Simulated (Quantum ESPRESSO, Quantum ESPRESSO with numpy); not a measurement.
# Carriers in NaAgBr2 (invented, started as alpha-NaFeO2), part 2 of 2

Wanted: the gap, valleys, effective masses and constant-relaxation-time transport of NaAgBr2 (invented, started as alpha-NaFeO2).

Quantum ESPRESSO 7.5; DFT PBEsol, scalar-relativistic, plane waves, GBRV ultrasoft pseudopotentials.

So far. Step 6 (Bands along a path): On this path the gap is indirect, 1.99 eV, with the valence top at T and the conduction bottom at Γ. The least direct gap is 2.10 eV. Step 7 (Curvature at the band edges): The refined gap is 1.993 eV, within a few meV of the value on the ground-state mesh.

## (8) Transport from the interpolated bands (continued)

Rigid bands, constant relaxation time; rows that the mesh does not resolve are left out; y agrees with x. Transport, by row, the first 40 of 47 rows:

| T (K) | doping (cm^-3, + holes) | mu - E_VBM (eV) | S x (uV/K) | S z (uV/K) | sigma/tau x (1/(Ω m s)) | sigma/tau z (1/(Ω m s)) | kappa_e/tau x (W/(m K s)) | kappa_e/tau z (W/(m K s)) | S² sigma/tau x (W/(m K² s)) | S² sigma/tau z (W/(m K² s)) | R_H, B along z (cm³/C) | Lorenz number (1e-8 V²/K²) | conductivity mass (m_e) | minority/majority carriers | mean S with tau ~ 1/DOS (uV/K) |
| --- | --- | --- | --- | --- | --- | --- | --- | --- | --- | --- | --- | --- | --- | --- | --- |
| 300 | -1.00e21 | 3.063 | -8.6 | -8.6 | 6.44e19 | 5.80e19 | 4.66e14 | 4.24e14 | 4.77e9 | 4.25e9 | -0.00618 | 2.42 | 0.452 | 7.80e-53 | -0.3 |
| 300 | -3.00e20 | 2.55 | -20.1 | -18.7 | 2.54e19 | 2.40e19 | 1.84e14 | 1.75e14 | 1.03e10 | 8.43e9 | -0.0208 | 2.42 | 0.339 | 1.10e-43 | -8.1 |
| 300 | -1.00e20 | 2.28 | -36.8 | -36.5 | 9.66e18 | 9.35e18 | 6.94e13 | 6.66e13 | 1.31e10 | 1.24e10 | -0.0626 | 2.39 | 0.295 | 1.10e-38 | -21.1 |
| 300 | -3.00e19 | 2.123 | -76.9 | -76.9 | 3.14e18 | 3.05e18 | 2.09e13 | 2.03e13 | 1.85e10 | 1.80e10 | -0.208 | 2.22 | 0.272 | 1.60e-35 | -48.4 |
| 300 | -1.00e19 | 2.049 | -139.1 | -138.9 | 1.08e18 | 1.05e18 | 6.60e12 | 6.43e12 | 2.09e10 | 2.03e10 | -0.624 | 2.04 | 0.264 | 8.60e-34 | -99.8 |
| 300 | -3.00e18 | 1.999 | -227.9 | -227.4 | 3.28e17 | 3.20e17 | 1.88e12 | 1.84e12 | 1.70e10 | 1.65e10 | -2.08 | 1.91 | 0.26 | 1.90e-32 | -181.9 |
| 300 | -1.00e18 | 1.965 | -317.9 | -317.1 | 1.10e17 | 1.07e17 | 6.15e11 | 6.02e11 | 1.11e10 | 1.08e10 | -6.24 | 1.87 | 0.259 | 2.20e-31 | -269.2 |
| 300 | -1.00e17 | 1.903 | -514.1 | -513.2 | 1.10e16 | 1.08e16 | 6.08e10 | 5.97e10 | 2.91e9 | 2.83e9 | -62.4 | 1.85 | 0.258 | 2.40e-29 | -464.1 |
| 300 | 1.00e17 | 0.1994 | 923.4 | 954 | 1.48e15 | 7.71e14 | 1.17e10 | 7.59e9 | 1.27e9 | 7.02e8 | 121 | 2.77 | 2.26 | 2.40e-29 | 814 |
| 300 | 1.00e18 | 0.1399 | 725.1 | 755.6 | 1.48e16 | 7.71e15 | 1.17e11 | 7.59e10 | 7.80e9 | 4.40e9 | 12.1 | 2.76 | 2.26 | 2.40e-31 | 615.6 |
| 300 | 3.00e18 | 0.1114 | 630.6 | 661.2 | 4.45e16 | 2.31e16 | 3.51e11 | 2.28e11 | 1.77e10 | 1.01e10 | 4.02 | 2.76 | 2.26 | 2.70e-32 | 521.1 |
| 300 | 1.00e19 | 0.0801 | 527.4 | 558.1 | 1.48e17 | 7.72e16 | 1.17e12 | 7.58e11 | 4.13e10 | 2.40e10 | 1.2 | 2.76 | 2.26 | 2.40e-33 | 417.8 |
| 300 | 3.00e19 | 0.051 | 434.4 | 465.5 | 4.45e17 | 2.32e17 | 3.50e12 | 2.27e12 | 8.39e10 | 5.02e10 | 0.398 | 2.76 | 2.26 | 2.60e-34 | 324.3 |
| 300 | 1.00e20 | 0.0178 | 336.3 | 368.5 | 1.48e18 | 7.77e17 | 1.16e13 | 7.50e12 | 1.67e11 | 1.06e11 | 0.117 | 2.74 | 2.27 | 2.10e-35 | 224.9 |
| 300 | 3.00e20 | -0.016 | 255.9 | 290.5 | 4.40e18 | 2.37e18 | 3.36e13 | 2.17e13 | 2.88e11 | 2.00e11 | 0.0368 | 2.65 | 2.27 | 1.90e-36 | 142 |
| 300 | 1.00e21 | -0.0604 | 184.3 | 219.9 | 1.43e19 | 8.47e18 | 9.67e13 | 6.22e13 | 4.87e11 | 4.10e11 | 0.00924 | 2.29 | 2.28 | 1.00e-37 | 77 |
| 600 | -1.00e21 | 3.059 | -19 | -16.7 | 6.39e19 | 5.77e19 | 9.28e14 | 8.31e14 | 2.30e10 | 1.62e10 | -0.00622 | 2.41 | 0.456 | 2.10e-26 | 0.2 |
| 600 | -3.00e20 | 2.545 | -37.9 | -36.9 | 2.52e19 | 2.39e19 | 3.58e14 | 3.38e14 | 3.62e10 | 3.25e10 | -0.0208 | 2.37 | 0.341 | 1.50e-21 | -15.3 |
| 600 | -1.00e20 | 2.272 | -72.5 | -71.6 | 9.56e18 | 9.21e18 | 1.28e14 | 1.23e14 | 5.03e10 | 4.73e10 | -0.0625 | 2.23 | 0.298 | 8.70e-19 | -42.4 |
| 600 | -3.00e19 | 2.106 | -137.6 | -137 | 3.06e18 | 2.97e18 | 3.75e13 | 3.61e13 | 5.80e10 | 5.58e10 | -0.208 | 2.04 | 0.279 | 7.10e-17 | -96.5 |
| 600 | -1.00e19 | 2.015 | -217.1 | -216.6 | 1.05e18 | 1.02e18 | 1.20e13 | 1.16e13 | 4.93e10 | 4.77e10 | -0.625 | 1.92 | 0.272 | 1.20e-15 | -169.7 |
| 600 | -3.00e18 | 1.94 | -314.9 | -314.4 | 3.17e17 | 3.08e17 | 3.54e12 | 3.43e12 | 3.14e10 | 3.04e10 | -2.08 | 1.86 | 0.269 | 1.80e-14 | -264.4 |
| 600 | -1.00e18 | 1.879 | -407.8 | -407.3 | 1.06e17 | 1.03e17 | 1.17e12 | 1.14e12 | 1.76e10 | 1.71e10 | -6.25 | 1.84 | 0.269 | 1.70e-13 | -356.4 |
| 600 | -1.00e17 | 1.758 | -605.4 | -604.9 | 1.06e16 | 1.03e16 | 1.17e11 | 1.13e11 | 3.89e9 | 3.77e9 | -62.5 | 1.84 | 0.268 | 1.80e-11 | -553.5 |
| 600 | 1.00e17 | 0.4785 | 1042 | 1073 | 1.28e15 | 8.79e14 | 1.12e10 | 8.11e9 | 1.39e9 | 1.01e9 | 86.8 | 1.48 | 2.46 | 1.80e-11 | 952.3 |
| 600 | 1.00e18 | 0.3594 | 844 | 874.5 | 1.28e16 | 8.79e15 | 1.12e11 | 8.11e10 | 9.13e9 | 6.72e9 | 8.68 | 1.48 | 2.46 | 1.80e-13 | 753.9 |
| 600 | 3.00e18 | 0.3026 | 749.3 | 779.9 | 3.84e16 | 2.64e16 | 3.36e11 | 2.43e11 | 2.16e10 | 1.60e10 | 2.89 | 1.48 | 2.46 | 2.00e-14 | 659.3 |
| 600 | 1.00e19 | 0.2403 | 645.6 | 676.2 | 1.28e17 | 8.79e16 | 1.12e12 | 8.11e11 | 5.34e10 | 4.02e10 | 0.867 | 1.48 | 2.46 | 1.80e-15 | 555.7 |
| 600 | 3.00e19 | 0.1832 | 551.2 | 581.6 | 3.84e17 | 2.64e17 | 3.35e12 | 2.43e12 | 1.17e11 | 8.93e10 | 0.288 | 1.47 | 2.46 | 2.00e-16 | 461.6 |
| 600 | 1.00e20 | 0.1203 | 448.1 | 478.3 | 1.28e18 | 8.81e17 | 1.11e13 | 8.04e12 | 2.57e11 | 2.02e11 | 0.0859 | 1.46 | 2.46 | 1.70e-17 | 359.8 |
| 600 | 3.00e20 | 0.0614 | 355.1 | 384.5 | 3.81e18 | 2.66e18 | 3.25e13 | 2.37e13 | 4.80e11 | 3.93e11 | 0.028 | 1.44 | 2.47 | 1.90e-18 | 270.6 |
| 600 | 1.00e21 | -0.0073 | 255.9 | 282.9 | 1.24e19 | 8.97e18 | 1.02e14 | 7.60e13 | 8.14e11 | 7.18e11 | 0.0079 | 1.38 | 2.5 | 1.50e-19 | 184.1 |
| 900 | -3.00e20 | 2.536 | -56.4 | -54.9 | 2.49e19 | 2.36e19 | 5.14e14 | 4.82e14 | 7.94e10 | 7.11e10 | -0.0209 | 2.29 | 0.346 | 5.00e-14 | -23.9 |
| 900 | -1.00e20 | 2.257 | -104.1 | -102.9 | 9.38e18 | 9.01e18 | 1.79e14 | 1.70e14 | 1.02e11 | 9.54e10 | -0.0626 | 2.11 | 0.304 | 5.50e-12 | -64.2 |
| 900 | -3.00e19 | 2.076 | -182.2 | -181.2 | 2.98e18 | 2.88e18 | 5.23e13 | 5.01e13 | 9.89e10 | 9.46e10 | -0.209 | 1.94 | 0.287 | 1.90e-10 | -134.7 |
| 900 | -1.00e19 | 1.963 | -267.8 | -266.9 | 1.01e18 | 9.81e17 | 1.71e13 | 1.64e13 | 7.26e10 | 6.99e10 | -0.626 | 1.87 | 0.281 | 2.40e-9 | -216.6 |
| 900 | -3.00e18 | 1.86 | -368.2 | -367.3 | 3.06e17 | 2.96e17 | 5.08e12 | 4.87e12 | 4.15e10 | 4.00e10 | -2.09 | 1.84 | 0.279 | 3.10e-8 | -315.3 |
| 900 | -1.00e18 | 1.771 | -461.8 | -461 | 1.02e17 | 9.91e16 | 1.69e12 | 1.62e12 | 2.18e10 | 2.11e10 | -6.26 | 1.83 | 0.279 | 2.90e-7 | -408.5 |
| 900 | -1.00e17 | 1.591 | -659.8 | -658.9 | 1.02e16 | 9.92e15 | 1.69e11 | 1.62e11 | 4.45e9 | 4.31e9 | -62.6 | 1.83 | 0.278 | 2.90e-5 | -606.2 |
| 900 | 1.00e17 | 0.7819 | 1077 | 1100 | 1.09e15 | 8.48e14 | 1.16e10 | 9.92e9 | 1.27e9 | 1.03e9 | 79.3 | 1.22 | 2.79 | 2.90e-5 | 921 |

Mean of the diagonal. Seebeck coefficient against p-type doping:

| p-type doping (cm^-3) | 300 K (μV/K) | 600 K (μV/K) | 900 K (μV/K) |
| --- | --- | --- | --- |
| 1.0e17 | 934 | 1053 | 1085 |
| 1.0e18 | 735 | 854 | 887 |
| 3.0e18 | 641 | 760 | 793 |
| 1.0e19 | 538 | 656 | 689 |
| 3.0e19 | 445 | 561 | 594 |
| 1.0e20 | 347 | 458 | 491 |
| 3.0e20 | 267 | 365 | 396 |
| 1.0e21 | 196 | 265 | 293 |

The density of states has structure finer than the step of the table below, so its rows give means over 0.2 eV, whole bins alone (the curve runs from -1.5 to 3.48 eV). Peaks (eV: height): -0.50: 6.87, -0.24: 10.7.

Density of states against energy, zero at the valence-band maximum; means over each step:

```csv
energy (eV),density of states (states/eV/cell)
-1.4,6.14
-1.2,2.20
-1.0,0.00735
-0.8,0.652
-0.6,4.28
-0.4,5.56
-0.2,8.73
0.0,0.769
0.2,0
0.4,0
0.6,0
0.8,0
1.0,0
1.2,0
1.4,0
1.6,0
1.8,0
2.0,0.0105
2.2,0.0432
2.4,0.0709
2.6,0.0985
2.8,0.130
3.0,0.169
3.2,0.218
```

Settings: bands on 12×12×12 points, 1084 star functions (5 a point), sums on 81×81×81; no shift of the gap.

The thermal density-of-states mass of electrons, 0.25 mₑ, agrees with 0.25 mₑ from the curvature and the valley count.

## (9) Summary of results

* gap: 1.993 eV, indirect
* valence-band maximum: T
* conduction-band minimum: Γ
* electron masses (mₑ): 0.249, 0.249, 0.253
* hole masses along [100], from the top branch down (mₑ): 3.08, 0.418
* hole masses along [001], from the top branch down (mₑ): 3.55, 3.55
* Seebeck coefficient at 300 K, n-type 1e19 cm⁻³ (x, y, z): -139, -139, -139 µV/K
* Seebeck coefficient at 300 K, p-type 1e19 cm⁻³ (x, y, z): 527, 527, 558 µV/K

In words: NaAgBr2 (invented, started as alpha-NaFeO2) has an indirect gap of 1.99 eV at this level, from T to Γ, with conductivity masses of 0.25 mₑ (from the curvature) for electrons and 2.3 mₑ (thermal average) for holes. The conduction valley is nearly isotropic. The valence top is 2-fold degenerate, so holes have several branches whose masses depend on direction. At 1e20 cm⁻³ and 300 K the power factor over τ is larger for holes, by a factor of 11; equal relaxation times are assumed, which favours heavy bands. Between 1e17 and 1e18 cm⁻³ the Seebeck coefficient of holes falls by 198 µV/K, the (k/e) ln 10 = 198 µV/K a decade of a non-degenerate gas. At 300 K and 1e18 cm⁻³ the holes give a Lorenz number of 2.76e-8 V²/K², against 1.86e-8 for one parabolic band: non-parabolic or further bands raise it, and so does an edge that the interpolation resolves poorly, so the value is rough. Semilocal functionals usually give gaps that are too small, and light masses that are too light along with them. Spin–orbit coupling is left out, which can shift and split bands of the heavier elements. The structure was built on a prototype and is not known to exist; its stability against other structures was not tested.

Wall times in the study that this comes from, which may hold more runs than are used here (Quantum ESPRESSO's pw.x, PBEsol, NaAgBr2, 4 atoms, cutoff 45 Ry), all on 4 MPI ranks of Arm Neoverse V2, shared host:

| run | k-mesh | dense mesh | runs | wall time |
| --- | --- | --- | --- | --- |
| SCF | 6×6×6 | – | 2 | 29 to 53 s each |
| cell relaxation | 6×6×6 | – | 1 | 12 min |
| states at fixed density | 12×12×12 | 12×12×12 | 1 | 3 min |
| bands at fixed density | – | – | 2 | 59 s to 2.9 min each |

Each time is that of one step. Some steps read the files of earlier runs, which need not all be listed here.

[Launcher and loader lines and one remark on files are left out of these logs.]

[Logs are printed without paths, hosts, clocks, repeated set-up lines and the standing remarks that a program may print on its own settings, such as how far it seeks lower states.]

[Hosts, paths, dates, database ids (printed as entryN), source tags and the programs' standing remarks are cut or masked in the printed files.]
